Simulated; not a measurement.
**Which settings matter for the resistivity of LaPb3 (Pm-3m)**

Aim: find which meshes, smearing and cutoff the coupling and resistivity of LaPb3 (Pm-3m) need.

Program: an electronic-structure code. Level of theory: DFT PBEsol, scalar-relativistic, plane waves, PAW. Results are calculated unless marked as measured.

## (1) Starting point

Symmetry: Pm-3m, No. 221, cubic system. Conventional cell: a = 4.893 Å, b = 4.893 Å, c = 4.893 Å, α = 90.00°, β = 90.00°, γ = 90.00°. Nearest to La lie 12 Pb at 3.46 Å. Nearest to Pb lie 4 La at 3.46 Å and 8 Pb at 3.46 Å. Farther neighbours are not listed.

## (2) Relaxation

Lattice constant and positions set the bands and the force constants, so the cell is relaxed first.

File input.yaml:

```yaml
crystal:
  lattice:
    - [4.893, 0.0, 0.0]
    - [0.0, 4.893, 0.0]
    - [0.0, 0.0, 4.893]
  atoms:
    - { symbol: La, position: [0.0, 0.0, 0.0] }
    - { symbol: Pb, position: [0.0, 0.5, 0.5] }
    - { symbol: Pb, position: [0.5, 0.0, 0.5] }
    - { symbol: Pb, position: [0.5, 0.5, 0.0] }
kpoints:
  mp_grid: { grid: [6, 6, 6] }
hamiltonian:
  xc: pbesol
scf:
  occupations: { method: gaussian, width: 0.1 }
output:
  forces: true
  stress: true
  eigenvalues: true
relax:
  adjacent_minimum: "off"
  f_tol: 0.005
  max_steps: 80
  cell: { stress_tol: 0.05 }
```

Run with:

```console
$ dft run input.yaml --threads 8 --pin off --max-ram 16384MiB --backend cpu --events-out ev --progress --plain --runs-dir out
```

Numbers of over 12 decimals in the logs are rounded to 6 here.

What it wrote:

```text
[the first part of the log is left out]
  E_aug_tail   = 0.000135  (compensation charges beyond the density's cutoff)
  E_ewald      = -4771.700673
  E_core_change = 0.355859  (= ΣΔE_core)
  E_smearing   = -0.008895  (= −TS)
  E_closure    = -0.000000  (closes the sum)
  Σ components = -41428.051606   (vs F -41428.051606, Δ=0.00e0)
--- Forces (eV/Å), atoms counted from 1 ---
  atom   1  La    -0.00000000     0.00000000     0.00000000
  atom   2  Pb     0.00000000     0.00000000    -0.00000000
  atom   3  Pb     0.00000000    -0.00000000    -0.00000000
  atom   4  Pb     0.00000000     0.00000000    -0.00000000
  max |Σ_I F_I| component: 4.18e-29 eV/Å
--- Stress (GPa, compression-positive) ---
       -0.002666       0.000000       0.000000
        0.000000      -0.002666      -0.000000
        0.000000      -0.000000      -0.002666
  P = ⅓ Tr σ = -0.0027 GPa (-0.027 kbar)
--- Band table (eV; the first three rows and the last of 20) ---
  k-point 0: bands = ["-20.6963", "-4.8087", "-4.8087", "-4.8087", "-4.7942", "-4.6381", "-4.6381", "-4.5465", "-4.5465", "-4.5465", "-4.4873", "-4.4873", "-4.4498", "-4.4498", "-4.4498", "-4.3432", "-4.3316", "-4.3316", "-4.3316", "0.9932", "5.3699", "5.3699", "9.8038", "9.8038", "9.8038", "13.0144", "13.0144", "13.0144", "13.7967", "13.7967", "13.9505", "13.9505"]
  k-point 1: bands = ["-20.6954", "-4.8241", "-4.8127", "-4.8127", "-4.8034", "-4.6658", "-4.6542", "-4.6542", "-4.6193", "-4.5518", "-4.5305", "-4.4869", "-4.3784", "-4.3749", "-4.3749", "-4.3585", "-4.3315", "-4.2886", "-4.2886", "1.2062", "4.8964", "5.4350", "9.8212", "9.8212", "10.1913", "11.9618", "12.6048", "12.6048", "13.8943", "13.9485", "13.9756", "14.0156"]
  k-point 2: bands = ["-20.6935", "-4.9201", "-4.8744", "-4.8744", "-4.7922", "-4.6519", "-4.6480", "-4.6480", "-4.5720", "-4.5631", "-4.5569", "-4.4868", "-4.4505", "-4.4505", "-4.3982", "-4.3315", "-4.3263", "-4.1448", "-4.1448", "1.7924", "3.8939", "5.5800", "9.8091", "9.8091", "10.8663", "11.1245", "12.3196", "12.3196", "13.7930", "13.9470", "13.9936", "14.0337"]
  k-point 19: bands = ["-20.6881", "-4.7099", "-4.7099", "-4.7099", "-4.6810", "-4.6573", "-4.6573", "-4.6573", "-4.5270", "-4.5270", "-4.5270", "-4.5222", "-4.5222", "-4.5222", "-4.5046", "-4.5046", "-4.3526", "-4.3526", "-4.3526", "3.8200", "3.8200", "3.8200", "7.7514", "9.6203", "9.6203", "9.6203", "13.8405", "13.8405", "13.8405", "13.9519", "13.9519", "13.9519"]
--- Relaxed structure (3 steps of the walk, 3 accepted, 1 SCFs on fresh bases) ---
  F+E_penalty+E_count = -41428.05160586 eV   max|allowed force component| = 2.741e-29 eV/Å   (the final SCF, on the basis selected at the relaxed cell)
  cell:  # Å, volume = 116.2905 Å³
    - [4.881066, 0, 0]
    - [0, 4.881066, 0]
    - [0, 0, 4.881066]
  atoms:
    - { symbol: La, position: [0, 0, 0] }
    - { symbol: Pb, position: [0, 0.5, 0.5] }
    - { symbol: Pb, position: [0.5, 0, 0.5] }
    - { symbol: Pb, position: [0.5, 0.5, 0] }
```

The job ended after 3.4 s (8 threads of Arm Neoverse V1, shared host; peak memory 0.59 GiB; 22 s of CPU time).

Step by step:

```csv
step,energy less that of the first step (eV),largest force component (eV/Å),pressure (GPa),volume (Å³)
1,0.0000,0.0000,-0.40,117.15
2,-0.0010,0.0000,0.18,115.91
3,-0.0012,0.0000,0.00,116.29
4,-0.0011,0.0000,0.00,116.29
```

The log counts 1 steps on a newly chosen plane-wave basis, not all of them marked here; energy and pressure can jump at such steps.

```csv
"conventional cell, symmetrised",before,after,change
a (Å),4.893,4.881,-0.2 %
b (Å),4.893,4.881,-0.2 %
c (Å),4.893,4.881,-0.2 %
volume (Å³/atom),29.29,29.07,-0.7 %
```

Final coordinates:

```xyz
4
Lattice="4.8811 0.0000 0.0000 0.0000 4.8811 0.0000 0.0000 0.0000 4.8811" Properties=species:S:1:pos:R:3 pbc="T T T"
La    0.0000    0.0000    0.0000
Pb    0.0000    2.4405    2.4405
Pb    2.4405    0.0000    2.4405
Pb    2.4405    2.4405    0.0000
```

This step gave:

* pressure: -0.002666 GPa
* volume per atom: 29.07 Å³
* metallic on mesh: yes
* gap on the k-mesh: 0 eV

The largest force is now zero by symmetry and the largest stress component 0.0027 GPa, small enough for phonons.

## (3) Electron–phonon run: k mesh 6×6×6

The k mesh carries the ground state and the response; it alone departs from the middle rung (q 2×2×2, k 4×4×4, scattering 8×8×8, Methfessel–Paxton 0.2 eV or Gaussian 0.15 eV for a magnet, default cutoff).

File input.yaml:

```yaml
crystal:
  lattice:
    - [4.8810664998, 0.0, 0.0]
    - [0.0, 4.8810664998, 0.0]
    - [0.0, 0.0, 4.8810664998]
  atoms:
    - { symbol: La, position: [0.0, 0.0, 0.0] }
    - { symbol: Pb, position: [0.0, 0.5, 0.5] }
    - { symbol: Pb, position: [0.5, 0.0, 0.5] }
    - { symbol: Pb, position: [0.5, 0.5, 0.0] }
kpoints:
  mp_grid: { grid: [6, 6, 6] }
hamiltonian:
  xc: pbesol
scf:
  occupations: { method: methfessel_paxton, width: 0.2 }
output:
  eigenvalues: true
phonons:
  method: dfpt
  qmesh: [2, 2, 2]
  temperatures: { t_max: 1000, t_step: 50 }
  qpath:
    path:
      - [[0.0, 0.0, 0.0], [0.0, 0.5, 0.0], [0.5, 0.5, 0.0], [0.0, 0.0, 0.0], [0.5, 0.5, 0.5], [0.0, 0.5, 0.0]]
      - [[0.5, 0.5, 0.5], [0.5, 0.5, 0.0]]
    npoints: 10
  electrical_resistivity:
    mesh: [8, 8, 8]
    temperatures: [20.0, 50.0, 80.0, 100.0, 150.0, 200.0, 273.0, 300.0, 400.0, 500.0, 600.0, 800.0]
  superconductivity: { mesh: [8, 8, 8], eliashberg_equations: false }
  electron_occupations: "off"
```

What it wrote:

```text
[...]
Crystal: 4 atoms, lattice volume = 116.290 Å³
Basis set: ecut = 420 eV, 2301 PW (Γ), exchange–correlation on 72×72×72 points (8 copies of the dense FFT grid, shifted against one another)
Bands: 32, of which v1, the nominal top of the filled ones, is band 27 counted from 1 (26 counted from 0)
Symmetry: 48 space group operations
k-points: 20 of 216
[...]
SCF iter   1: F=—  HF=-41428.049846 eV  |F-HF|=—  |Δ(HF+E_count)|=         —  Δρ=3.58e-3  dr2=3.22e-2  ethr=1.77e-3  ⟨swp⟩=5.5  Hψ=2516  notcnv=0
[...]
SCF iter   8: F=-41428.044442 eV  HF=-41428.044442 eV  |F-HF|=2.91e-11  |Δ(HF+E_count)|=  4.37e-11  S|Δr|=    0.00e0  Δρ=7.52e-8  dr2=7.33e-12  ethr=1.00e-12  ⟨swp⟩=10.1  Hψ=4006  notcnv=0
SCF 1 converged in 8 iterations: F = -41428.044442 eV  dr2 = 7.33e-12
[...]
phonons: the bands overlap, so this run is a metal and interpolates without the dipole-dipole term. If the crystal is really an insulator or semiconductor, its LO-TO splitting is missing
NSCF: frozen V_eff on 20 k-points
WARN: eigensolver did not converge in 4 slots of this pass, the one above among them; of largest residual over every band (k=6): 1 band(s) unlocked (lowest unlocked band 31, counted from 0; max residual 1.09e-3 eV among the unlocked bands, 1.09e-3 eV over every band); of lowest unlocked band (k=5): band 31
[...]
DFPT response loops at q = (0, 0, 0) (fractional): preconditioner auto → Kerker (q_TF=auto, 2.393 Å⁻¹) (partly filled bands, converged f_vac=0.000); β = 1.00, the filter's whole step (`scf.mixing.beta` (0.50) is not read by the response loops under this deck's `scf.mixing.preconditioner`; to damp them name `kerker` or `kerker_dos`, under which they read `scf.mixing.beta`, and type it under 1.00, their step now; both keys bind the ground state too); Broyden in place of MSR1
[...]
SCF iter   1: F=—  HF=-41428.049846 eV  |F-HF|=—  |Δ(HF+E_count)|=         —  Δρ=3.58e-3  dr2=3.22e-2  ethr=1.77e-3  ⟨swp⟩=5.5  Hψ=2516  notcnv=0
[...]
SCF iter   8: F=-41428.044442 eV  HF=-41428.044442 eV  |F-HF|=2.18e-11  |Δ(HF+E_count)|=  3.64e-11  S|Δr|=    0.00e0  Δρ=7.53e-8  dr2=7.34e-12  ethr=1.00e-12  ⟨swp⟩=4.0  Hψ=2198  notcnv=0
SCF 2 converged in 8 iterations: F = -41428.044442 eV  dr2 = 7.34e-12
[...]
SCF converged after 8 iterations
Stability not checked: this state was not tested for a lower state beside it, because cold or Methfessel-Paxton smearing, or corrected tetrahedra, fill the levels in a way that the test cannot read (fill_not_monotonic; see scf.lower_state_search)
Free energy (F): -41428.044442 eV
[...]
Internal energy: -41428.051220 eV  (E = F + TS)
E sigma→0 (E₀):  -41428.046136 eV
Entropy (-TS):   0.006778 eV (1.694 meV/atom)
Fermi energy:    12.273748 eV
[...]
--- Band table (eV; the first three rows and the last of 20) ---
  k-point 0: bands = [... 23 lower, 9.8038, 9.8038, 13.0128, 13.0128, 13.0128, 13.7962, 13.7962, 13.9496, ... 1 higher]
  k-point 1: bands = [... 23 lower, 9.8213, 10.1913, 11.9617, 12.6041, 12.6041, 13.8931, 13.9457, 13.9732, ... 1 higher]
  k-point 2: bands = [... 23 lower, 9.8091, 10.8664, 11.1246, 12.3193, 12.3193, 13.7909, 13.9431, 13.9923, ... 1 higher]
  k-point 19: bands = [... 23 lower, 9.6207, 9.6207, 9.6207, 13.8366, 13.8366, 13.8366, 13.9478, 13.9478, ... 1 higher]
--- Phonons (Γ-DFPT): 3 representative perturbations + reference (Σ response iterations 12) ---
  ASR residual: 3.497e-5 → 0.000e0 eV/Å²; symmetrization residual: 1.119e-7 eV/Å²
  ASR residual per site (eV/Å²): 3.50e-5 2.75e-5 2.75e-5 2.75e-5
  Γ frequencies (cm⁻¹): 0.00 0.00 0.00 59.88 59.88 59.88 69.33 69.33 69.33 119.15 119.15 119.15
--- Phonons (arbitrary-q DFPT): 4 irreducible q on the 2×2×2 mesh ---
  q = [0.0000, 0.0000, 0.0000] (star 1, of the zone-centre solve; hermiticity 4.47e-8, symmetrization 8.04e-12): -0.00 -0.00 0.00 59.88 59.88 59.88 69.33 69.33 69.33 119.15 119.15 119.15
  q = [0.0000, 0.0000, -0.5000] (star 3, 7 solved perturbations in 400 linear systems a pass and spin channel, the states on 64 of 216 k-point pairs; hermiticity 3.49e-8, symmetrization 1.13e-11): 44.55 44.55 52.18 52.18 65.72 73.86 75.36 75.36 78.63 86.45 102.79 102.79
[...]
sum rule: each row above includes the acoustic sum rule's correction from the zone centre's row sums; it moved no ω² by more than (0.26 cm⁻¹)²
  mesh force constants: q→R imaginary residual 2.12e-17; ASR residual 3.497e-5 → 0.000e0 eV/Å²; symmetrization residual 3.553e-15 eV/Å²
  interpolated dispersion: 62 rows × 12 modes
  density of states and harmonic sums: on the 14×14×14 q-mesh, interpolated from the force constants of a 2×2×2 supercell (no non-analytic term)
  largest difference from the sums on the solved wave vectors: F 1.14e-1 eV, S 1.46e-4 and C_V 3.22e-5 eV/K
  zero-point energy: 0.052477 eV/cell   skipped modes (ω ≤ 0): 3   left out of the sums: 9.11e-5 of the cell's modes: C_V's classical limit lies that fraction below 3 k_B per atom; for a crystal, a wire or a layer, F and S can be off by more, and a phonons.interpolated_qmesh denser along its periods is the remedy for the sampling
--- Electrical resistivity: potentials and phonons of a 2×2×2 supercell ---
  scattering by harmonic phonons alone, with no dipole-dipole term; scattering by other electrons, impurities, surfaces and spin disorder is left out, and so is spin–orbit coupling
  the resistivity is that of a variational response, whose dependence on the energy is improved iteratively
  at the Fermi level of each mesh (of a tensor a third of its trace):
           mesh   spin    states/(eV spin)  plasma energy (eV)         λ      λ_tr    ħω_log (meV)
          8×8×8                     1.0944              6.3878    0.5427    0.5364           7.624
          4×4×4                     1.2666              6.2847    0.5669    0.5545           7.990
  resistivity on the deck's mesh, µΩ·cm:
     T (K)       trace/3  mesh converged            xx            yy            zz    lowest order   relaxation time
     20.00     2.1613e-1              no     2.1613e-1     2.1613e-1     2.1613e-1       2.9173e-1         2.1611e-1
     50.00      1.8990e0              no      1.8991e0      1.8990e0      1.8990e0        1.9934e0          1.8691e0
     80.00      3.7268e0              no      3.7268e0      3.7268e0      3.7268e0        3.8044e0          3.6915e0
    100.00      4.9175e0              no      4.9175e0      4.9174e0      4.9174e0        5.0152e0          4.8799e0
    150.00      7.9287e0              no      7.9287e0      7.9287e0      7.9287e0        8.1566e0          7.8838e0
    200.00      1.1026e1              no      1.1026e1      1.1026e1      1.1026e1        1.1423e1          1.0973e1
    273.00      1.5625e1              no      1.5625e1      1.5625e1      1.5625e1        1.6234e1          1.5561e1
    300.00      1.7329e1              no      1.7329e1      1.7329e1      1.7329e1        1.8005e1          1.7261e1
    400.00      2.3720e1             yes      2.3720e1      2.3720e1      2.3720e1        2.4532e1          2.3638e1
    500.00      3.0060e1             yes      3.0061e1      3.0060e1      3.0060e1        3.1069e1          2.9972e1
    600.00      3.6513e1              no      3.6513e1      3.6513e1      3.6513e1        3.7679e1          3.6419e1
    800.00      4.9762e1              no      4.9762e1      4.9762e1      4.9762e1        5.1215e1          4.9676e1
  mean free path at 20 K (of a tensor a third of its trace): 671 nm by what each carries, 539 by the Fermi surface alone
  Hall coefficient in a weak field at 20 K (a third of the trace): 6.802e-11 m³/C (how far it moves between the two finest meshes is not known); by each state's relaxation time: 6.670e-11 m³/C; by a constant relaxation time: 3.417e-11 m³/C
[...]
the resistivity times a path that all electrons share, by the Fermi surface of the deck's mesh alone (a third of the trace): 1.164e-15 Ω·m²
  not converged in the mesh (λ; λ_tr; the resistivity at 20 K by 2.58 %; the resistivity at 50 K by 5.88 %; the resistivity at 80 K by 7.26 %; the resistivity at 100 K by 8.47 %; the resistivity at 150 K by 9.00 %; the resistivity at 200 K by 7.55 %; the resistivity at 273 K by 4.94 %; the resistivity at 300 K by 4.03 %; the resistivity at 600 K by 3.34 %; the resistivity at 800 K by 4.88 %): between neighbouring mes [...]
  vibrations of 8 cells: unjudged by the run; compare a larger repeat
  the changes of the potential over all sites missed a rigid shift's by 0.00 % (the site terms' by 0.08 %)
  between the force constants' wavevectors the phonons are obtained by Fourier interpolation alone: phonons.electron_occupations is off
--- Superconductivity: potentials and phonons of a 2×2×2 supercell ---
  pairing by harmonic phonons, in the closed forms alone; spin fluctuations are left out, and so is spin–orbit coupling
           mesh         λ    ħω_log (meV)  μ* declared at (meV)
          8×8×8    0.5427           7.624                8.655
          4×4×4    0.5669           7.990                8.893
  λ by the species' shares of the modes' patterns: La 0.1261, Pb 0.4166
  transition temperature on the deck's mesh (K), isotropic and anisotropic, restricted to the Fermi surface (FSR) and over the full bandwidth (FBW), and the last with the density of states resolved in a narrower window:
        μ*   McMillan   Allen–Dynes      iso. FSR      iso. FBW    aniso. FSR    aniso. FBW  narrow window
      0.08      1.856         1.906             -             -             -             -              -
      0.10      1.459         1.495             -             -             -             -              -
      0.12      1.109         1.134             -             -             -             -              -
      0.13      0.953         0.973             -             -             -             -              -
      0.14      0.809         0.826             -             -             -             -              -
      0.16      0.561         0.571             -             -             -             -              -
      0.20      0.218         0.221             -             -             -             -              -
  not judged without the Eliashberg equations: between neighbouring meshes, the two finest first, λ moves by 4.46 %
  vibrations of 8 cells: unjudged by the run; compare a larger repeat
[...]
```

Run time: 2 min. Hardware: 8 threads; peak memory 1.6 GiB.

In the SCF lines HF is the Harris–Foulkes energy and dr2 the Hartree energy of the density residual, in eV; the loop may stop once dr2 is under the threshold and the program's other checks hold. Hψ counts applications of the Hamiltonian.

This step gave:

| Item | Value |
| --- | --- |
| zero point energy | 0.05248 eV/cell |
| share of imaginary modes in the plain interpolation between solved wavevectors | 0 |
| highest frequency, solved or plainly interpolated | 119.2 cm⁻¹ |
| Debye temperature (second moment) | 138 K |
| resistivity at 300 K | 17.33 μΩ cm |
| coupling constant λ | 0.5427 |
| density of states at the Fermi level | 1.094 states/eV a spin and cell |
| log mean phonon energy ħω_log | 7.624 meV |
| transport coupling constant λ_tr | 0.5364, 0.5364, 0.5364 (xx, yy, zz) |
| Drude plasma energy | 6.388, 6.388, 6.388 eV (xx, yy, zz) |
| resistivity times mean free path | 11.64, 11.64, 11.64 × 10⁻¹⁶ Ω m² (xx, yy, zz) |
| second-moment phonon energy ħω₂ | 8.655 meV |

Solved on the 2×2×2 mesh alone; all other wavevectors are interpolated. Phonon branches along the path, in cm⁻¹:

```csv
point,branch 1,branch 2,branch 3,branch 4,branch 9,branch 10,branch 11,branch 12
Γ,0,0,0,60,69,119,119,119
halfway,26,26,44,60,72,109,112,112
X,45,45,52,52,79,86,103,103
halfway,43,50,54,55,84,91,102,107
M,42,50,50,59,79,89,111,111
halfway,27,36,54,60,79,103,103,112
Γ,0,0,0,60,69,119,119,119
halfway,36,36,54,54,84,90,111,111
R,38,38,51,51,65,119,119,119
halfway,45,48,50,54,75,101,109,110
X,45,45,52,52,79,86,103,103
jump to R,38,38,51,51,65,119,119,119
halfway,40,51,51,53,72,106,115,115
M,42,50,50,59,79,89,111,111
```

The Eliashberg function α²F has structure finer than the step of the table below, so its rows give means over 0.5 meV, whole bins alone (the curve runs from 0.058 to 14.7 meV). Peaks (meV: height): α²F 5.14: 0.274, 6.41: 0.443, 7.67: 0.432, 8.25: 0.325, 8.83: 0.538, 10.10: 0.205, 13.68: 0.529; α²F tr 5.14: 0.289, 6.41: 0.488, 7.44: 0.424, 7.67: 0.419, 8.25: 0.309, 8.83: 0.480, 13.68: 0.459.

The Eliashberg function α²F by phonon energy; means over each step:

```csv
phonon energy (meV),α²F,α²F tr
0.5,1.2e-5,1.2e-5
1.0,2.3e-4,2.1e-4
1.5,0.00179,0.00161
2.0,0.00574,0.00498
2.5,0.0103,0.00876
3.0,0.0175,0.0152
3.5,0.0268,0.0249
4.0,0.0386,0.0385
4.5,0.0648,0.0691
5.0,0.181,0.193
5.5,0.125,0.132
6.0,0.182,0.213
6.5,0.335,0.368
7.0,0.296,0.301
7.5,0.367,0.380
8.0,0.244,0.231
8.5,0.338,0.319
9.0,0.455,0.434
9.5,0.185,0.203
10.0,0.183,0.182
10.5,0.0465,0.0456
11.0,0.0257,0.0230
11.5,0.127,0.104
12.0,0.144,0.116
12.5,0.125,0.103
13.0,0.233,0.194
13.5,0.388,0.333
14.0,0.242,0.198
```

Resistivity, by row:

```csv
T (K),ρ_xx (μΩ cm),ρ_yy,ρ_zz,"ρ by Ziman's lowest order, mean","ρ by relaxation times, mean",within 2 % of the coarser mesh
20,0.2161,0.2161,0.2161,0.2917,0.2161,no
50,1.899,1.899,1.899,1.993,1.869,no
80,3.727,3.727,3.727,3.804,3.691,no
100,4.917,4.917,4.917,5.015,4.88,no
150,7.929,7.929,7.929,8.157,7.884,no
200,11.03,11.03,11.03,11.42,10.97,no
273,15.63,15.63,15.63,16.23,15.56,no
300,17.33,17.33,17.33,18.01,17.26,no
400,23.72,23.72,23.72,24.53,23.64,yes
500,30.06,30.06,30.06,31.07,29.97,yes
600,36.51,36.51,36.51,37.68,36.42,no
800,49.76,49.76,49.76,51.22,49.68,no
```

Some points of the scattering mesh along the symmetry lines, up to three branches each (those of largest λ), at most 39 rows; the frequencies are those of the scattering step, which can differ from the solved and plainly interpolated ones; single rows converge slowly. Mode couplings:

```csv
q1,q2,q3,branch,ħω (meV),λ_q,half width (meV)
0.125,0.5,0,1,5.43,0.0569,0.00577
0.125,0.5,0,6,8.89,0.0635,0.0173
0.125,0.5,0,8,9.33,0.0585,0.0175
0.25,0.25,0,1,3.4,0.0742,0.00295
0.25,0.25,0,4,7.5,0.0657,0.0127
0.25,0.25,0,5,7.75,0.0565,0.0117
0.375,0.375,0.375,3,6.13,0.0758,0.00979
0.375,0.375,0.375,4,6.13,0.0758,0.00979
0.375,0.375,0.375,9,8.74,0.0935,0.0246
0,0.5,0,6,9.16,0.102,0.0293
0,0.5,0,9,9.75,0.0552,0.018
0,0.5,0,10,10.72,0.0738,0.0291
0.5,0.5,0,2,6.19,0.0946,0.0125
0.5,0.5,0,3,6.19,0.0946,0.0125
0.5,0.5,0,6,8.15,0.109,0.0249
```

[end of part 1 of 6]

[Logs are printed without paths, hosts, clocks, repeated set-up lines and the standing remarks that a program may print on its own settings, such as how far it seeks lower states.]

[Hosts, paths, dates, database ids (printed as entryN), source tags and the programs' standing remarks are cut or masked in the printed files.]
